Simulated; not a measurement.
# RbCl (001) on ZrN(001): work function and capacitance, part 4 of 5

How does RbCl (001) on ZrN(001) act as a gate dielectric or work-function layer?

Plane-wave DFT, PBE-D3(BJ), built-in PAW.

So far, work function, upper face (eV): step 2 (the bare metal) 2.34; step 3 (18 atoms, units 1) 1.65; step 6 (20 atoms, units 2) 1.41.

## Step 9: Film on the metal, relaxed, 22 atoms, units 3

System of this step: 3 units of RbCl (001) on ZrN(001). The cell holds 22 atoms: 8 Zr, 8 N, 3 Rb and 3 Cl. Cell: a = 4.653 Å, b = 4.653 Å, c = 35.511 Å, α = 90.0°, β = 90.0°, γ = 90.0°. Regions: metal, 16 atoms (8 Zr and 8 N); film, 6 atoms (3 Rb and 3 Cl). Vacuum lies along c.

The next thickness, treated alike, to see whether the work function has settled and what the added layers screen.

input.yaml

```yaml
crystal:
  lattice:
    - [4.65276262, 0.0, 0.0]
    - [0.0, 4.65276262, 0.0]
    - [0.0, 0.0, 35.5114150836]
  atoms:
    - { symbol: Zr, position: [0.0, 0.5, 0.2534396328] }
    - { symbol: Zr, position: [0.5, 0.0, 0.2534396328] }
    - { symbol: "N", position: [0.0, 0.0, 0.2534396328] }
    - { symbol: "N", position: [0.5, 0.5, 0.2534396328] }
    - { symbol: Zr, position: [0.0, 0.0, 0.3171178902] }
    - { symbol: Zr, position: [0.5, 0.5, 0.3171178902] }
    - { symbol: "N", position: [0.0, 0.5, 0.3171178902] }
    - { symbol: "N", position: [0.5, 0.0, 0.3171178902] }
    - { symbol: Zr, position: [0.0, 0.5, 0.3807961475] }
    - { symbol: Zr, position: [0.5, 0.0, 0.3807961475] }
    - { symbol: "N", position: [0.0, 0.0, 0.3807961475] }
    - { symbol: "N", position: [0.5, 0.5, 0.3807961475] }
    - { symbol: Zr, position: [0.0, 0.0, 0.4444744048] }
    - { symbol: Zr, position: [0.5, 0.5, 0.4444744048] }
    - { symbol: "N", position: [0.0, 0.5, 0.4444744048] }
    - { symbol: "N", position: [0.5, 0.0, 0.4444744048] }
    - { symbol: Rb, position: [0.0, 0.0, 0.5612678356] }
    - { symbol: Cl, position: [0.5, 0.5, 0.5612678356] }
    - { symbol: Rb, position: [0.5, 0.5, 0.6539141014] }
    - { symbol: Cl, position: [0.0, 0.0, 0.6539141014] }
    - { symbol: Rb, position: [0.0, 0.0, 0.7465603672] }
    - { symbol: Cl, position: [0.5, 0.5, 0.7465603672] }
kpoints:
  mp_grid: { grid: [8, 8, 1] }
hamiltonian:
  xc: pbe
  dispersion: d3bj
scf:
  occupations: { method: fermi_dirac, width: 0.1 }
  convergence: { dr2_threshold: 1.0e-09 }
efield:
  axis: 3
  dipole_correction: true
  ramp_position: 0.97
  ramp_width: 0.06
relax:
  f_tol: 0.01
  max_steps: 90
  constraints: [{ sites: [0, 1, 2, 3, 4, 5, 6, 7] }]
output:
  write_potential: true
  write_density: true
  volumetric_format: npy
```

Launch:

```sh
> dft run input.yaml --threads 4 --pin off --max-ram 12288MiB --backend cpu --events-out ev --progress --plain --runs-dir out
```

Numbers of over 12 decimals in the logs are rounded to 6 here.

Log:

```text
[...]
Crystal: 22 atoms, lattice volume = 768.758 Å³
Basis set: ecut = 420 eV, 14943 PW (Γ), exchange–correlation on 64×64×480 points (8 copies of the dense FFT grid, shifted against one another)
Bands: 114, of which v1, the nominal top of the filled ones, is band 92 counted from 1 (91 counted from 0)
Symmetry: 8 space group operations
[...]
- { symbol: Zr, position: [0.5, 0.5, 0.444014] }
    - { symbol: N, position: [0, 0.5, 0.445961] }
    - { symbol: N, position: [0.5, 0.0, 0.445961] }
    - { symbol: Rb, position: [0, 0.0, 0.532608] }
    - { symbol: Cl, position: [0.5, 0.5, 0.528032] }
    - { symbol: Rb, position: [0.5, 0.5, 0.622204] }
    - { symbol: Cl, position: [0, 0.0, 0.623079] }
    - { symbol: Rb, position: [0, 0.0, 0.715572] }
    - { symbol: Cl, position: [0.5, 0.5, 0.714580] }
[key lines of the parts left out:]
SCF converged after 7 iterations
Free energy (F): -49624.643563 eV
Fermi energy:    5.217923 eV
Dipole field:    D = 0.027764 V/Å  (p = 0.117953 e·Å, saw-weighted, corrected)
Work function:   Φ+ = 1.3539 eV   Φ− = 2.3399 eV
```

Wall time 11 min (4 threads of Arm Neoverse V1, shared host); peak memory 2.4 GiB; 43 min of CPU time.

Relaxation path:

| step | energy less that of the first step (eV) | largest force component (eV/Å) |
| --- | --- | --- |
| 1 | 0.0000 | 1.7839 |
| 2 | -0.1459 | 1.7325 |
| 3 | -0.3190 | 0.1969 |
| 4 | -0.3716 | 0.1394 |
| 5 | -0.4187 | 0.0894 |
| 6 | -0.4613 | 0.0668 |
| 7 | -0.4949 | 0.0562 |
| 8 | -0.5093 | 0.0806 |
| 9 | -0.5077 | 0.2094 |
| 10 | -0.5115 | 0.0103 |
| 11 | -0.5117 | 0.0147 |
| 12 | -0.5118 | 0.0028 |

Relaxation step 9 was tried and not accepted.

The run keeps the 8 symmetry operations that it works with, so distortions that break them were not tested.

The atoms that moved most (Å):

| atom | dx | dy | dz | length |
| --- | --- | --- | --- | --- |
| Cl18 | 0.000 | 0.000 | -1.180 | 1.180 |
| Cl22 | 0.000 | 0.000 | -1.136 | 1.136 |
| Rb19 | 0.000 | 0.000 | -1.126 | 1.126 |
| Rb21 | 0.000 | 0.000 | -1.100 | 1.100 |
| Cl20 | 0.000 | 0.000 | -1.095 | 1.095 |
| Rb17 | 0.000 | 0.000 | -1.018 | 1.018 |
| Zr13 | 0.000 | 0.000 | -0.147 | 0.147 |
| N12 | 0.000 | 0.000 | 0.055 | 0.055 |

The relaxed structure:

```xyz
22
Lattice="4.6528 0.0000 0.0000 0.0000 4.6528 0.0000 0.0000 0.0000 35.5114" Properties=species:S:1:pos:R:3
Zr    0.0000    2.3264    9.0000
Zr    2.3264    0.0000    9.0000
N     0.0000    0.0000    9.0000
N     2.3264    2.3264    9.0000
Zr    0.0000    0.0000   11.2613
Zr    2.3264    2.3264   11.2613
N     0.0000    2.3264   11.2613
N     2.3264    0.0000   11.2613
Zr    0.0000    2.3264   13.5222
Zr    2.3264    0.0000   13.5222
N     0.0000    0.0000   13.5236
N     2.3264    2.3264   13.5775
Zr    0.0000    0.0000   15.6372
Zr    2.3264    2.3264   15.7676
N     0.0000    2.3264   15.8367
N     2.3264    0.0000   15.8367
Rb    0.0000    0.0000   18.9137
Cl    2.3264    2.3264   18.7512
Rb    2.3264    2.3264   22.0953
Cl    0.0000    0.0000   22.1264
Rb    0.0000    0.0000   25.4110
Cl    2.3264    2.3264   25.3757
```

The relaxation took 12 steps and lowered the energy by 0.51 eV; the largest force on the free atoms ends at 0.0028 eV/Å.

The work function is now 1.35 eV, -0.98 eV from the bare metal.

## Step 10: Single point, 22 atoms, units 3, field 0.1 V/Å

input.yaml

```yaml
crystal:
  lattice:
    - [4.65276262, 0.0, 0.0]
    - [0.0, 4.65276262, 0.0]
    - [0.0, 0.0, 35.5114150836]
  atoms:
    - { symbol: Zr, position: [0.0, 0.5, 0.2534396328] }
    - { symbol: Zr, position: [0.5, 0.0, 0.2534396328] }
    - { symbol: "N", position: [0.0, 0.0, 0.2534396328] }
    - { symbol: "N", position: [0.5, 0.5, 0.2534396328] }
    - { symbol: Zr, position: [0.0, 0.0, 0.3171178902] }
    - { symbol: Zr, position: [0.5, 0.5, 0.3171178902] }
    - { symbol: "N", position: [0.0, 0.5, 0.3171178902] }
    - { symbol: "N", position: [0.5, 0.0, 0.3171178902] }
    - { symbol: Zr, position: [0.0, 0.5, 0.380784858] }
    - { symbol: Zr, position: [0.5, 0.0, 0.380784858] }
    - { symbol: "N", position: [0.0, 0.0, 0.3808233465] }
    - { symbol: "N", position: [0.5, 0.5, 0.3823427218] }
    - { symbol: Zr, position: [0.0, 0.0, 0.440343863] }
    - { symbol: Zr, position: [0.5, 0.5, 0.4440140865] }
    - { symbol: "N", position: [0.0, 0.5, 0.4459605224] }
    - { symbol: "N", position: [0.5, 0.0, 0.4459605224] }
    - { symbol: Rb, position: [0.0, 0.0, 0.532607681] }
    - { symbol: Cl, position: [0.5, 0.5, 0.5280322063] }
    - { symbol: Rb, position: [0.5, 0.5, 0.622203652] }
    - { symbol: Cl, position: [0.0, 0.0, 0.6230793601] }
    - { symbol: Rb, position: [0.0, 0.0, 0.7155715154] }
    - { symbol: Cl, position: [0.5, 0.5, 0.7145799478] }
kpoints:
  mp_grid: { grid: [8, 8, 1] }
hamiltonian:
  xc: pbe
  dispersion: d3bj
scf:
  occupations: { method: fermi_dirac, width: 0.1 }
  convergence: { dr2_threshold: 1.0e-10 }
efield:
  axis: 3
  dipole_correction: true
  ramp_position: 0.97
  ramp_width: 0.06
  amplitude: 0.1
output:
  write_potential: true
  write_density: true
  volumetric_format: npy
```

Log:

```text
[...]
Crystal: 22 atoms, lattice volume = 768.758 Å³
Basis set: ecut = 420 eV, 14943 PW (Γ)
Bands: 114, of which v1, the nominal top of the filled ones, is band 92 counted from 1 (91 counted from 0)
Symmetry: 8 space group operations
[...]
k-points: 15 of 64
[...]
k-point 0: bands = [... 88 lower, 2.7256, 2.7256, 2.8894, 2.8894, 3.7357, 4.6434, 4.7295, 4.7295, ... 18 higher]
  k-point 1: bands = [... 88 lower, 2.7978, 2.9180, 3.2325, 3.3406, 4.1820, 4.7727, 4.8965, 4.9598, ... 18 higher]
  k-point 2: bands = [... 88 lower, 3.0507, 3.7463, 4.0454, 4.2958, 4.7211, 4.9379, 5.0902, 5.3981, ... 18 higher]
  k-point 14: bands = [... 88 lower, 5.9128, 6.2066, 6.2066, 6.6453, 6.8054, 6.8054, 7.0210, 7.0340, ... 18 higher]
[key lines of the parts left out:]
SCF converged after 23 iterations
Free energy (F): -49624.669331 eV
Fermi energy:    5.160051 eV
Dipole field:    D = 0.087830 V/Å  (p = 0.373139 e·Å, saw-weighted, corrected)
```

Wall time 2.8 min (4 threads); peak memory 2.7 GiB.

The dipole is 0.373 e·Å.

## Step 11: Single point, 22 atoms, units 3, field -0.1 V/Å

input.yaml, as its differences from that of step 10:

```diff
@@ -41,3 +41,3 @@
   ramp_width: 0.06
-  amplitude: 0.1
+  amplitude: -0.1
 output:
```

Log:

```text
[...]
Crystal: 22 atoms, lattice volume = 768.758 Å³
Basis set: ecut = 420 eV, 14943 PW (Γ)
Bands: 114, of which v1, the nominal top of the filled ones, is band 92 counted from 1 (91 counted from 0)
Symmetry: 8 space group operations
[...]
k-points: 15 of 64
[...]
k-point 0: bands = [... 88 lower, 2.7871, 2.7871, 2.9494, 2.9494, 3.7959, 4.7050, 4.7890, 4.7890, ... 18 higher]
  k-point 1: bands = [... 88 lower, 2.8594, 2.9776, 3.2927, 3.4015, 4.2422, 4.8322, 4.9560, 5.0215, ... 18 higher]
  k-point 2: bands = [... 88 lower, 3.1104, 3.8083, 4.1062, 4.3567, 4.7815, 4.9975, 5.1506, 5.5021, ... 18 higher]
  k-point 14: bands = [... 88 lower, 5.9761, 6.2807, 6.2807, 6.7067, 6.8601, 6.8601, 7.0780, 7.0909, ... 18 higher]
[key lines of the parts left out:]
SCF converged after 28 iterations
Free energy (F): -49624.646386 eV
Fermi energy:    5.223208 eV
Dipole field:    D = -0.036771 V/Å  (p = -0.156218 e·Å, saw-weighted, corrected)
```

It took 3.4 min on 4 threads; peak memory 2.7 GiB; 14 min of CPU time.

The dipole is -0.156 e·Å.

## Step 12: Film on the metal, relaxed, 26 atoms, units 5

System of this step: 5 units of RbCl (001) on ZrN(001). The cell holds 26 atoms: 8 Zr, 8 N, 5 Rb and 5 Cl. Its edges and angles: a = 4.653 Å, b = 4.653 Å, c = 42.091 Å, α = 90.0°, β = 90.0°, γ = 90.0°. Regions: metal, 16 atoms (8 Zr and 8 N); film, 10 atoms (5 Rb and 5 Cl). Vacuum lies along c.

The next thickness, treated alike, to see whether the work function has settled and what the added layers screen.

input.yaml

```yaml
crystal:
  lattice:
    - [4.65276262, 0.0, 0.0]
    - [0.0, 4.65276262, 0.0]
    - [0.0, 0.0, 42.0914150836]
  atoms:
    - { symbol: Zr, position: [0.0, 0.5, 0.2138203237] }
    - { symbol: Zr, position: [0.5, 0.0, 0.2138203237] }
    - { symbol: "N", position: [0.0, 0.0, 0.2138203237] }
    - { symbol: "N", position: [0.5, 0.5, 0.2138203237] }
    - { symbol: Zr, position: [0.0, 0.0, 0.2675439874] }
    - { symbol: Zr, position: [0.5, 0.5, 0.2675439874] }
    - { symbol: "N", position: [0.0, 0.5, 0.2675439874] }
    - { symbol: "N", position: [0.5, 0.0, 0.2675439874] }
    - { symbol: Zr, position: [0.0, 0.5, 0.3212676511] }
    - { symbol: Zr, position: [0.5, 0.0, 0.3212676511] }
    - { symbol: "N", position: [0.0, 0.0, 0.3212676511] }
    - { symbol: "N", position: [0.5, 0.5, 0.3212676511] }
    - { symbol: Zr, position: [0.0, 0.0, 0.3749913148] }
    - { symbol: Zr, position: [0.5, 0.5, 0.3749913148] }
    - { symbol: "N", position: [0.0, 0.5, 0.3749913148] }
    - { symbol: "N", position: [0.5, 0.0, 0.3749913148] }
    - { symbol: Rb, position: [0.0, 0.0, 0.4735268473] }
    - { symbol: Cl, position: [0.5, 0.5, 0.4735268473] }
    - { symbol: Rb, position: [0.5, 0.5, 0.5516900546] }
    - { symbol: Cl, position: [0.0, 0.0, 0.5516900546] }
    - { symbol: Rb, position: [0.0, 0.0, 0.6298532618] }
    - { symbol: Cl, position: [0.5, 0.5, 0.6298532618] }
    - { symbol: Rb, position: [0.5, 0.5, 0.708016469] }
    - { symbol: Cl, position: [0.0, 0.0, 0.708016469] }
    - { symbol: Rb, position: [0.0, 0.0, 0.7861796763] }
    - { symbol: Cl, position: [0.5, 0.5, 0.7861796763] }
kpoints:
  mp_grid: { grid: [8, 8, 1] }
hamiltonian:
  xc: pbe
  dispersion: d3bj
scf:
  occupations: { method: fermi_dirac, width: 0.1 }
  convergence: { dr2_threshold: 1.0e-09 }
efield:
  axis: 3
  dipole_correction: true
  ramp_position: 0.97
  ramp_width: 0.06
relax:
  f_tol: 0.01
  max_steps: 90
  constraints: [{ sites: [0, 1, 2, 3, 4, 5, 6, 7] }]
output:
  write_potential: true
  write_density: true
  volumetric_format: npy
```

Log:

```text
[...]
Crystal: 26 atoms, lattice volume = 911.203 Å³
Basis set: ecut = 420 eV, 17749 PW (Γ), exchange–correlation on 64×64×576 points (8 copies of the dense FFT grid, shifted against one another)
Bands: 134, of which v1, the nominal top of the filled ones, is band 108 counted from 1 (107 counted from 0)
Symmetry: 8 space group operations
[...]
- { symbol: Rb, position: [0.5, 0.5, 0.524829] }
    - { symbol: Cl, position: [0, 0.0, 0.525546] }
    - { symbol: Rb, position: [0, 0.0, 0.603833] }
    - { symbol: Cl, position: [0.5, 0.5, 0.602963] }
    - { symbol: Rb, position: [0.5, 0.5, 0.681889] }
    - { symbol: Cl, position: [0, 0.0, 0.681817] }
    - { symbol: Rb, position: [0, 0.0, 0.759919] }
    - { symbol: Cl, position: [0.5, 0.5, 0.759896] }
[key lines of the parts left out:]
SCF converged after 8 iterations
Free energy (F): -58326.883379 eV
Fermi energy:    5.313643 eV
Dipole field:    D = 0.022729 V/Å  (p = 0.114454 e·Å, saw-weighted, corrected)
Work function:   Φ+ = 1.3834 eV   Φ− = 2.3401 eV
```

The job ended after 19 min (4 threads; peak memory 3.1 GiB; 76 min of CPU time).

Relaxation path:

| step | energy less that of the first step (eV) | largest force component (eV/Å) |
| --- | --- | --- |
| 1 | 0.0000 | 1.7837 |
| 2 | -0.1416 | 1.7563 |
| 3 | -0.3058 | 0.2038 |
| 4 | -0.3546 | 0.1731 |
| 5 | -0.3967 | 0.0787 |
| 6 | -0.4349 | 0.0734 |
| 7 | -0.4704 | 0.0671 |
| 8 | -0.4948 | 0.0983 |
| 9 | -0.5028 | 0.3058 |
| 10 | -0.5076 | 0.1525 |
| 11 | -0.5108 | 0.0768 |
| 12 | -0.5124 | 0.0231 |
| 13 | -0.5124 | 0.0033 |

The run keeps the 8 symmetry operations that it works with, so distortions that break them were not tested.

The atoms that moved most (Å):

| atom | dx | dy | dz | length |
| --- | --- | --- | --- | --- |
| Cl18 | 0.000 | 0.000 | -1.173 | 1.173 |
| Cl22 | 0.000 | 0.000 | -1.132 | 1.132 |
| Rb19 | 0.000 | 0.000 | -1.131 | 1.131 |
| Cl26 | 0.000 | 0.000 | -1.106 | 1.106 |
| Rb25 | 0.000 | 0.000 | -1.105 | 1.105 |
| Cl24 | 0.000 | 0.000 | -1.103 | 1.103 |
| Cl20 | 0.000 | 0.000 | -1.100 | 1.100 |
| Rb23 | 0.000 | 0.000 | -1.100 | 1.100 |

The relaxed structure:

```xyz
26
Lattice="4.6528 0.0000 0.0000 0.0000 4.6528 0.0000 0.0000 0.0000 42.0914" Properties=species:S:1:pos:R:3
Zr    0.0000    2.3264    9.0000
Zr    2.3264    0.0000    9.0000
N     0.0000    0.0000    9.0000
N     2.3264    2.3264    9.0000
Zr    0.0000    0.0000   11.2613
Zr    2.3264    2.3264   11.2613
N     0.0000    2.3264   11.2613
N     2.3264    0.0000   11.2613
Zr    0.0000    2.3264   13.5224
Zr    2.3264    0.0000   13.5224
N     0.0000    0.0000   13.5235
N     2.3264    2.3264   13.5775
Zr    0.0000    0.0000   15.6373
Zr    2.3264    2.3264   15.7674
N     0.0000    2.3264   15.8379
N     2.3264    0.0000   15.8379
Rb    0.0000    0.0000   18.9095
Cl    2.3264    2.3264   18.7585
Rb    2.3264    2.3264   22.0908
Cl    0.0000    0.0000   22.1210
Rb    0.0000    0.0000   25.4162
Cl    2.3264    2.3264   25.3796
Rb    2.3264    2.3264   28.7017
Cl    0.0000    0.0000   28.6986
Rb    0.0000    0.0000   31.9861
Cl    2.3264    2.3264   31.9851
```

Running mean over 2.261 and then 3.29 Å of the planar mean; the ramp of the sawtooth is left out. The electron's electrostatic potential energy less the Fermi level by z:

z (Å), electron's electrostatic potential energy less the Fermi level (eV) and a bar from the least value:
```
        4        2.3 ##############################
        6        1.6 #############################
        8       -5.3 ##############
       10      -11.2 #
       12      -11.4 
       14      -11.6 
       16       -8.7 ######
       18       -5.2 ##############
       20       -4.5 ###############
       22       -4.5 ###############
       24       -4.3 ################
       26       -4.3 ################
       28       -4.3 ################
       30       -4.2 ################
       32       -4.1 ################
       34       -0.6 ########################
       36        1.4 ############################
       38        1.4 ############################
```

The relaxation took 13 steps and lowered the energy by 0.51 eV; the largest force on the free atoms ends at 0.0033 eV/Å.

By hand: a sheet of dipoles makes a step −p/(ε₀A) in the electron's potential. With e/ε₀ = 180.95 V·Å, p = 0.1145 e·Å and A = 21.65 Å², that is −180.95 × (0.1145) / 21.65 = -0.957 eV, and the two vacuum levels of the run differ by -0.957 eV.

The work function is now 1.38 eV, -0.95 eV from the bare metal.

## Step 13: Single point, 26 atoms, units 5, field 0.1 V/Å

input.yaml

```yaml
crystal:
  lattice:
    - [4.65276262, 0.0, 0.0]
    - [0.0, 4.65276262, 0.0]
    - [0.0, 0.0, 42.0914150836]
  atoms:
    - { symbol: Zr, position: [0.0, 0.5, 0.2138203237] }
    - { symbol: Zr, position: [0.5, 0.0, 0.2138203237] }
    - { symbol: "N", position: [0.0, 0.0, 0.2138203237] }
    - { symbol: "N", position: [0.5, 0.5, 0.2138203237] }
    - { symbol: Zr, position: [0.0, 0.0, 0.2675439874] }
    - { symbol: Zr, position: [0.5, 0.5, 0.2675439874] }
    - { symbol: "N", position: [0.0, 0.5, 0.2675439874] }
    - { symbol: "N", position: [0.5, 0.0, 0.2675439874] }
    - { symbol: Zr, position: [0.0, 0.5, 0.3212617121] }
    - { symbol: Zr, position: [0.5, 0.0, 0.3212617121] }
    - { symbol: "N", position: [0.0, 0.0, 0.3212892082] }
    - { symbol: "N", position: [0.5, 0.5, 0.3225724532] }
    - { symbol: Zr, position: [0.0, 0.0, 0.3715073099] }
    - { symbol: Zr, position: [0.5, 0.5, 0.3745983666] }
    - { symbol: "N", position: [0.0, 0.5, 0.3762733218] }
    - { symbol: "N", position: [0.5, 0.0, 0.3762733218] }
    - { symbol: Rb, position: [0.0, 0.0, 0.4492490622] }
    - { symbol: Cl, position: [0.5, 0.5, 0.4456600162] }
    - { symbol: Rb, position: [0.5, 0.5, 0.5248291777] }
    - { symbol: Cl, position: [0.0, 0.0, 0.5255456624] }
    - { symbol: Rb, position: [0.0, 0.0, 0.6038332632] }
    - { symbol: Cl, position: [0.5, 0.5, 0.6029629138] }
    - { symbol: Rb, position: [0.5, 0.5, 0.6818889697] }
    - { symbol: Cl, position: [0.0, 0.0, 0.6818167082] }
    - { symbol: Rb, position: [0.0, 0.0, 0.7599192532] }
    - { symbol: Cl, position: [0.5, 0.5, 0.7598956028] }
kpoints:
  mp_grid: { grid: [8, 8, 1] }
hamiltonian:
  xc: pbe
  dispersion: d3bj
scf:
  occupations: { method: fermi_dirac, width: 0.1 }
  convergence: { dr2_threshold: 1.0e-10 }
efield:
  axis: 3
  dipole_correction: true
  ramp_position: 0.97
  ramp_width: 0.06
  amplitude: 0.1
output:
  write_potential: true
  write_density: true
  volumetric_format: npy
```

Log:

```text
[...]
Crystal: 26 atoms, lattice volume = 911.203 Å³
Basis set: ecut = 420 eV, 17749 PW (Γ)
Bands: 134, of which v1, the nominal top of the filled ones, is band 108 counted from 1 (107 counted from 0)
Symmetry: 8 space group operations
[...]
k-points: 15 of 64
[...]
k-point 0: bands = [... 104 lower, 2.7745, 2.7745, 2.9370, 2.9370, 3.7851, 4.6926, 4.7778, 4.7778, ... 22 higher]
  k-point 1: bands = [... 104 lower, 2.8471, 2.9657, 3.2803, 3.3898, 4.2314, 4.8211, 4.9447, 5.0087, ... 22 higher]
  k-point 2: bands = [... 104 lower, 3.0982, 3.7960, 4.0937, 4.3449, 4.7697, 4.9861, 5.1392, 5.4474, ... 22 higher]
  k-point 14: bands = [... 104 lower, 5.9636, 6.2558, 6.2558, 6.6902, 6.7271, 6.7271, 7.0700, 7.0831, ... 22 higher]
[key lines of the parts left out:]
SCF converged after 25 iterations
Free energy (F): -58326.912067 eV
Fermi energy:    5.209204 eV
Dipole field:    D = 0.085122 V/Å  (p = 0.428643 e·Å, saw-weighted, corrected)
```

Wall time 4.6 min (4 threads); peak memory 3.6 GiB.

The dipole is 0.429 e·Å.

## Step 14: Atoms held, 26 atoms, units 5, field -0.1 V/Å

input.yaml, as its differences from that of step 13:

```diff
@@ -45,3 +45,3 @@
   ramp_width: 0.06
-  amplitude: 0.1
+  amplitude: -0.1
 output:
```

Log:

```text
[...]
Crystal: 26 atoms, lattice volume = 911.203 Å³
Basis set: ecut = 420 eV, 17749 PW (Γ)
Bands: 134, of which v1, the nominal top of the filled ones, is band 108 counted from 1 (107 counted from 0)
Symmetry: 8 space group operations
[...]
k-points: 15 of 64
[...]
k-point 0: bands = [... 104 lower, 2.8958, 2.8958, 3.0568, 3.0568, 3.9055, 4.8145, 4.8972, 4.8972, ... 22 higher]
  k-point 1: bands = [... 104 lower, 2.9688, 3.0853, 3.4005, 3.5109, 4.3518, 4.9405, 5.0641, 5.1306, ... 22 higher]
  k-point 2: bands = [... 104 lower, 3.2178, 3.9182, 4.2146, 4.4660, 4.8903, 5.1055, 5.2597, 5.6108, ... 22 higher]
  k-point 14: bands = [... 104 lower, 6.0842, 6.3902, 6.3902, 6.7970, 6.7970, 6.8109, 7.1873, 7.2003, ... 22 higher]
[key lines of the parts left out:]
SCF converged after 32 iterations
Free energy (F): -58326.890116 eV
Fermi energy:    5.332602 eV
Dipole field:    D = -0.045672 V/Å  (p = -0.229985 e·Å, saw-weighted, corrected)
```

It took 5.8 min on 4 threads; peak memory 3.6 GiB.

The dipole is -0.230 e·Å.

(Part 4 of 5 ends here.)

[Logs are printed without paths, hosts, clocks, repeated set-up lines and the standing remarks that a program may print on its own settings, such as how far it seeks lower states.]

[Hosts, paths, dates, database ids (printed as entryN), source tags and the programs' standing remarks are cut or masked in the printed files.]

[Maps of the electrostatic potential energy from the program leave out the sawtooth potential of an applied field or a dipole correction, so their vacuum need not be flat; planar profiles and work functions include it.]
